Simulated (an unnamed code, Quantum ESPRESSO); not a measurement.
# 1T-SrClBr, 1 layer in a field-effect set-up, part 2 of 7

Wanted: induced charge and band edges of 1T-SrClBr, 1 layer beside a charged plate.

Quantum ESPRESSO 7.5; plane-wave DFT, LDA, GBRV ultrasoft pseudopotentials; geometry by the unnamed code with PAW datasets.

So far: Set-up; Geometry from the unnamed code.

### Step 3. Ground state: neutral sheet, no gate

The neutral sheet is the reference for densities and bands.

Level of this step: plane-wave DFT, LDA, GBRV ultrasoft pseudopotentials (Quantum ESPRESSO 7.5).

Input file g0.in:

```
&control
  prefix = 'g0'
  outdir = './out'
  pseudo_dir = './pseudo'
  calculation = 'scf'
  tprnfor = .true.
  tefield = .true.
  dipfield = .true.
/
&system
  ibrav = 0
  nat = 3
  ntyp = 3
  ecutwfc = 40
  ecutrho = 200
  occupations = 'smearing'
  smearing = 'fd'
  degauss = 0.004
  edir = 3
  emaxpos = 0.214827
  eopreg = 0.01
  eamp = 0.0
  nbnd = 18
/
&electrons
  conv_thr = 1e-07
  mixing_beta = 0.4
  electron_maxstep = 120
  mixing_mode = 'local-TF'
/
ATOMIC_SPECIES
  Br  79.9040  br_lda_v1.4.uspp.F.UPF
  Sr  87.6200  sr_lda_v1.uspp.F.UPF
  Cl  35.4500  cl_lda_v1.4.uspp.F.UPF
CELL_PARAMETERS angstrom
  4.51830400455437 -0.00000000000000 0.00000000000000
  -2.25915200227719 3.91296604996505 0.00000000000000
  0.00000000000000 0.00000000000000 25.57012226010000
ATOMIC_POSITIONS crystal
  Br  0.666666666667 0.333333333333 0.442175475011
  Sr  -0.000000000000 -0.000000000000 0.505378900399
  Cl  0.333333333333 0.666666666667 0.558326433491
K_POINTS automatic
  12 12 1 0 0 0
```

The run is started by

```
OMP_NUM_THREADS=1 mpirun -n 4 pw.x -nk 4 -in g0.in > g0.out
```

Log:

```text
Program PWSCF v.7.5 starts
[citation notice left out]

     Parallel version (MPI & OpenMP), running on       4 processor cores
     Number of MPI processes:                 4
     Threads/MPI process:                     1

     MPI processes distributed on     1 nodes
[...]
Current dimensions of program PWSCF are:
     Max number of different atomic species (ntypx) = 10
     Max number of k-points (npk) =  40000
     Max angular momentum in pseudopotentials (lmaxx) =  4
     Presently no symmetry can be used with electric field

     K-points division:     npool     =       4
     Subspace diagonalization in iterative solution of the eigenvalue problem:
     a serial algorithm will be used

     G-vector sticks info
     --------------------
     sticks:   dense  smooth     PW     G-vecs:    dense   smooth      PW
     Sum        1015     805    253               145591   104331   18217

     Using Slab Decomposition

     bravais-lattice index     =            0
     lattice parameter (alat)  =       8.5384  a.u.
     unit-cell volume          =    3050.7803 (a.u.)^3
     number of atoms/cell      =            3
     number of atomic types    =            3
     number of electrons       =        24.00
     number of Kohn-Sham states=           18
     kinetic-energy cutoff     =      40.0000  Ry
     charge density cutoff     =     200.0000  Ry
     scf convergence threshold =      1.0E-07
     mixing beta               =       0.4000
     number of iterations used =            8  local-TF  mixing
     Exchange-correlation=  SLA  PZ   NOGX NOGC
                           (   1   1   0   0   0   0   0)

     celldm(1)=   8.538357  celldm(2)=   0.000000  celldm(3)=   0.000000
     celldm(4)=   0.000000  celldm(5)=   0.000000  celldm(6)=   0.000000

     crystal axes: (cart. coord. in units of alat)
               a(1) = (   1.000000  -0.000000   0.000000 )
               a(2) = (  -0.500000   0.866025   0.000000 )
               a(3) = (   0.000000   0.000000   5.659230 )

     reciprocal axes: (cart. coord. in units 2 pi/alat)
               b(1) = (  1.000000  0.577350 -0.000000 )
               b(2) = (  0.000000  1.154701 -0.000000 )
               b(3) = ( -0.000000 -0.000000  0.176702 )

     PseudoPot. # 1 for Br read from file:
     ./pseudo/br_lda_v1.4.uspp.F.UPF
     Pseudo is Ultrasoft + core correction, Zval =  7.0
     Generated by new atomic code, or converted to UPF format
     Using radial grid of  879 points,  6 beta functions with:
                l(1) =   0
                l(2) =   0
                l(3) =   1
                l(4) =   1
                l(5) =   2
                l(6) =   2
     Q(r) pseudized with  8 coefficients,  rinner =    1.100   1.100   1.100
                                                       1.100   1.100

     PseudoPot. # 2 for Sr read from file:
     ./pseudo/sr_lda_v1.uspp.F.UPF
     Pseudo is Ultrasoft + core correction, Zval = 10.0
     Generated by new atomic code, or converted to UPF format
     Using radial grid of  883 points,  6 beta functions with:
                l(1) =   0
                l(2) =   0
                l(3) =   1
                l(4) =   1
                l(5) =   2
                l(6) =   2
     Q(r) pseudized with  6 coefficients,  rinner =    1.400   1.400   1.400
                                                       1.400   1.400

     PseudoPot. # 3 for Cl read from file:
     ./pseudo/cl_lda_v1.4.uspp.F.UPF
     Pseudo is Ultrasoft + core correction, Zval =  7.0
     Generated by new atomic code, or converted to UPF format
     Using radial grid of  909 points,  6 beta functions with:
                l(1) =   0
                l(2) =   0
                l(3) =   1
                l(4) =   1
                l(5) =   2
                l(6) =   2
     Q(r) pseudized with  8 coefficients,  rinner =    1.300   1.300   1.300
                                                       1.300   1.300

     atomic species   valence    mass     pseudopotential
     Br                7.00    79.90400     Br( 1.00)
     Sr               10.00    87.62000     Sr( 1.00)
     Cl                7.00    35.45000     Cl( 1.00)

     No symmetry found

   Cartesian axes

     site n.     atom                  positions (alat units)
         1        Br     tau(   1) = (   0.5000000   0.2886751   2.5023728  )
         2        Sr     tau(   2) = (   0.0000000   0.0000000   2.8600555  )
         3        Cl     tau(   3) = (  -0.0000000   0.5773503   3.1596978  )

     number of k points=    74  Fermi-Dirac smearing, width (Ry)=  0.0040
                       cart. coord. in units 2pi/alat
        k(    1) = (   0.0000000   0.0000000   0.0000000), wk =   0.0138889
        k(    2) = (   0.0000000   0.0962250   0.0000000), wk =   0.0277778
        k(    3) = (   0.0000000   0.1924501   0.0000000), wk =   0.0277778
        k(    4) = (   0.0000000   0.2886751   0.0000000), wk =   0.0277778
        k(    5) = (   0.0000000   0.3849002   0.0000000), wk =   0.0277778
        k(    6) = (   0.0000000   0.4811252   0.0000000), wk =   0.0277778
        k(    7) = (   0.0000000  -0.5773503   0.0000000), wk =   0.0138889
        k(    8) = (   0.0833333   0.0481125   0.0000000), wk =   0.0277778
        k(    9) = (   0.0833333   0.1443376   0.0000000), wk =   0.0277778
        k(   10) = (   0.0833333   0.2405626   0.0000000), wk =   0.0277778
[...]
k(   74) = (  -0.5000000  -0.8660254   0.0000000), wk =   0.0138889

     Dense  grid:   145591 G-vectors     FFT dimensions: (  40,  40, 225)

     Smooth grid:   104331 G-vectors     FFT dimensions: (  36,  36, 200)

     Initial potential from superposition of free atoms

     starting charge      23.9729, renormalised to      24.0000

     negative rho (up, down):  7.854E-02 0.000E+00

     Adding external electric field

     Computed dipole along edir(3) :
        Dipole                0.0039 Ry au,          0.0099 Debye
        Dipole field          0.0000 Ry au,

        Potential amp.       -0.0015 Ry
        Total length         47.8373 bohr

     Starting wfcs are   21 randomized atomic wfcs

     Self-consistent Calculation

     iteration #  1     ecut=    40.00 Ry     beta= 0.40
     Davidson diagonalization with overlap
     ethr =  1.00E-02,  avg # of iterations =  4.0

[...]
Dipole               -0.1529 Ry au,         -0.3887 Debye
[...]
total energy              =    -150.54274832 Ry
     estimated scf accuracy    <       0.00095404 Ry

     iteration #  6     ecut=    40.00 Ry     beta= 0.40
[...]
negative rho (up, down):  8.192E-02 0.000E+00

[...]
Dipole               -0.1216 Ry au,         -0.3090 Debye
[...]
total energy              =    -150.54266028 Ry
     estimated scf accuracy    <       0.00079774 Ry

     iteration #  7     ecut=    40.00 Ry     beta= 0.40
[...]
negative rho (up, down):  8.054E-02 0.000E+00

[...]
Dipole               -0.0117 Ry au,         -0.0298 Debye
[...]
total energy              =    -150.54251009 Ry
     estimated scf accuracy    <       0.00045951 Ry

     iteration #  8     ecut=    40.00 Ry     beta= 0.40
[...]
negative rho (up, down):  8.063E-02 0.000E+00

[...]
Dipole               -0.0059 Ry au,         -0.0151 Debye
[...]
total energy              =    -150.54252293 Ry
     estimated scf accuracy    <       0.00020033 Ry

     iteration #  9     ecut=    40.00 Ry     beta= 0.40
[...]
negative rho (up, down):  8.038E-02 0.000E+00

[...]
Dipole                0.0207 Ry au,          0.0526 Debye
[...]
total energy              =    -150.54249946 Ry
     estimated scf accuracy    <       0.00011611 Ry

     iteration # 10     ecut=    40.00 Ry     beta= 0.40
[...]
negative rho (up, down):  8.040E-02 0.000E+00

[...]
Dipole                0.0473 Ry au,          0.1202 Debye
[...]
total energy              =    -150.54249972 Ry
     estimated scf accuracy    <       0.00005792 Ry

     iteration # 11     ecut=    40.00 Ry     beta= 0.40
[...]
negative rho (up, down):  8.062E-02 0.000E+00

[...]
Dipole                0.0686 Ry au,          0.1743 Debye
[...]
total energy              =    -150.54251054 Ry
     estimated scf accuracy    <       0.00003651 Ry

     iteration # 12     ecut=    40.00 Ry     beta= 0.40
[...]
negative rho (up, down):  8.092E-02 0.000E+00

[...]
Dipole                0.0679 Ry au,          0.1726 Debye
[...]
total energy              =    -150.54250914 Ry
     estimated scf accuracy    <       0.00000935 Ry

     iteration # 13     ecut=    40.00 Ry     beta= 0.40
[...]
negative rho (up, down):  8.051E-02 0.000E+00

[...]
Dipole                0.0729 Ry au,          0.1854 Debye
[...]
total energy              =    -150.54251483 Ry
     estimated scf accuracy    <       0.00000333 Ry

     iteration # 14     ecut=    40.00 Ry     beta= 0.40
[...]
negative rho (up, down):  8.027E-02 0.000E+00

[...]
Dipole                0.0726 Ry au,          0.1846 Debye
[...]
total energy              =    -150.54251446 Ry
     estimated scf accuracy    <       0.00000056 Ry

     iteration # 15     ecut=    40.00 Ry     beta= 0.40
[...]
negative rho (up, down):  8.010E-02 0.000E+00

[...]
Dipole                0.0740 Ry au,          0.1880 Debye
[...]
total energy              =    -150.54251431 Ry
     estimated scf accuracy    <       0.00000020 Ry

     iteration # 16     ecut=    40.00 Ry     beta= 0.40
[...]
negative rho (up, down):  8.010E-02 0.000E+00

[...]
Dipole                0.0733 Ry au,          0.1862 Debye
[...]
End of self-consistent calculation

          k = 0.0000 0.0000 0.0000 ( 13135 PWs)   bands (ev):

   -38.2757 -20.5074 -20.2825 -20.2825 -18.2438 -17.6711  -7.0543  -6.8089
    -6.8089  -5.7398  -5.6285  -5.6285  -0.6006   0.6234   0.6234   0.8992
     1.3810   1.7912

          k = 0.0000 0.0962 0.0000 ( 13063 PWs)   bands (ev):

   -38.2752 -20.4993 -20.3080 -20.2847 -18.2152 -17.6803  -7.0397  -6.8339
    -6.7992  -5.7569  -5.6677  -5.6496  -0.4452   0.5024   0.7032   0.9660
     1.3681   1.8604

          k = 0.0000 0.1925 0.0000 ( 13085 PWs)   bands (ev):

   -38.2741 -20.4790 -20.3716 -20.2908 -18.1468 -17.6998  -7.0279  -6.8673
    -6.7733  -5.9271  -5.7049  -5.6413  -0.0931   0.3966   0.9279   1.0502
     1.3480   2.0611

          k = 0.0000 0.2887 0.0000 ( 13059 PWs)   bands (ev):

   -38.2725 -20.4840 -20.4171 -20.2991 -18.0828 -17.7052  -7.0920  -6.8401
    -6.7400  -6.0959  -5.7750  -5.6340   0.0173   0.6685   1.2168   1.2573
     1.3879   2.6237

          k = 0.0000 0.3849 0.0000 ( 13025 PWs)   bands (ev):

   -38.2709 -20.5500 -20.3932 -20.3073 -18.0614 -17.6756  -7.2090  -6.7879
    -6.7095  -6.1600  -5.8390  -5.6825  -0.0673   1.0806   1.4003   1.6309
     1.6568   2.7507

          k = 0.0000 0.4811 0.0000 ( 13031 PWs)   bands (ev):

   -38.2697 -20.6016 -20.3677 -20.3134 -18.0704 -17.6334  -7.3172  -6.7383
    -6.6894  -6.1472  -5.8817  -5.7564  -0.1462   1.2859   1.7055   1.9297
     1.9582   2.8723

[...]
the Fermi energy is    -4.2552 ev

!    total energy              =    -150.54251433 Ry
     estimated scf accuracy    <       0.00000003 Ry
     smearing contrib. (-TS)   =      -0.00000000 Ry
     internal energy E=F+TS    =    -150.54251433 Ry

     The total energy is F=E-TS. E is the sum of the following terms:
     one-electron contribution =    -664.00777099 Ry
     hartree contribution      =     333.13668962 Ry
     xc contribution           =     -53.45985864 Ry
     ewald contribution        =     233.78840358 Ry
     electric field correction =       0.00002211 Ry

     convergence has been achieved in  16 iterations

     negative rho (up, down):  8.010E-02 0.000E+00

     Forces acting on atoms (cartesian axes, Ry/au):

     atom    1 type  1   force =     0.00000012    0.00000003    0.01483683
     atom    2 type  2   force =     0.00000011    0.00000015   -0.00111168
     atom    3 type  3   force =    -0.00000023   -0.00000018   -0.01372516

     Total force =     0.020242     Total SCF correction =     0.000308

[...]
=------------------------------------------------------------------------------=
   JOB DONE.
=------------------------------------------------------------------------------=
[key lines of the parts left out:]
Dipole field          0.0003 Ry au,
```

Read from the output:

* free energy: -2048.2353 eV
* Fermi energy: -4.255 eV
* dipole along the normal: 0.03877 e·Å
* valence top, on the run's zero: -5.626 eV
* conduction bottom, on the run's zero: -0.6006 eV
* gap by band count: 5.025 eV

The run needed 16 iterations to bring the estimated error under 1e-07 Ry.

### Step 4. Valence density

The density shows how far the electrons spill into the vacuum.

Input file g0.rho.in:

```
&inputpp
  prefix = 'g0'
  outdir = './out'
  filplot = 'g0.rho.dat'
  plot_num = 0
/
```

The run is started by

```
OMP_NUM_THREADS=1 mpirun -n 4 pp.x -in g0.rho.in > g0.rho.out
```

Log:

```text
[banner, memory and clock lines left out]
Program POST-PROC v.7.5 starts

          URL

     ./out/g0.save/

     IMPORTANT: XC functional enforced from input :
     Exchange-correlation= PZ
                           (   1   1   0   0   0   0   0)
     Any further DFT definition will be discarded
     Please, verify this is what you really want

     negative rho (up, down):  8.010E-02 0.000E+00

     Adding external electric field

     Computed dipole along edir(3) :
        Dipole                0.0733 Ry au,          0.1862 Debye
        Dipole field          0.0003 Ry au,

        Potential amp.       -0.0289 Ry
        Total length         47.8373 bohr

     Calling punch_plot, plot_num =   0
     Writing data to file  g0.rho.dat
     Message from routine chdens:
     namelist plot not found or invalid, exiting
```

Read from the output:

* electrons by integration: 24.00 e

Mean over planes. Table of valence density, planar mean by z:

| z (Å) | valence density, planar mean (e/Å³) |
| --- | --- |
| 7 | 2.1e-6 |
| 8 | 5.1e-5 |
| 9 | 0.00125 |
| 10 | 0.0298 |
| 11 | 0.220 |
| 12 | 0.241 |
| 13 | 0.366 |
| 14 | 0.308 |
| 15 | 0.136 |
| 16 | 0.00583 |
| 17 | 2.2e-4 |
| 18 | 8.6e-6 |

Valence density in the ca plane at fractional y = 0.333, with atoms of Br within 0.2 Å of it. It is the smooth field of the valence electrons, not physical close to the nuclei.

Ten steps, logarithmic in the rise over the least value, from '0' (0.0 e/Å³) to '9' (2.9 e/Å³), each cell a mean:
```
00000000000000001245554322222110000000000000
00000000000000012467775421111100000000000000
00000000000000013577777531100000000000000000
00000000000000013677977532100000000000000000
00000000000000013677777532100000000000000000
00000000000000012467776431111000000000000000
00000000000000001356664321111110000000000000
00000000000000001123433222222211000000000000
00000000000000000011222233333321000000000000
00000000000000000001112233444321000000000000
00000000000000000011112233344321000000000000
00000000000000000122332223333221000000000000
```
Columns run along c (16.0 Å, from fractional 0.16 to 0.79 of the cell), rows up along a (4.5 Å). Atoms in or near the plane, at fractional coordinates: Br at (0.44, 0.67).

### Step 5. Potential by pp.x

The neutral sheet's potential is written as the reference.

Input file g0.pot.in:

```
&inputpp
  prefix = 'g0'
  outdir = './out'
  filplot = 'g0.pot.dat'
  plot_num = 11
/
```

The run is started by

```
OMP_NUM_THREADS=1 mpirun -n 4 pp.x -in g0.pot.in > g0.pot.out
```

[end of part 2 of 7]

[Logs are printed without paths, hosts, clocks, repeated set-up lines and the standing remarks that a program may print on its own settings, such as how far it seeks lower states.]

[Hosts, paths, dates, database ids (printed as entryN), source tags and the programs' standing remarks are cut or masked in the printed files.]

[Maps of the electrostatic potential energy from the unnamed code leave out the sawtooth potential of an applied field or a dipole correction, so their vacuum need not be flat; planar profiles and work functions include it.]
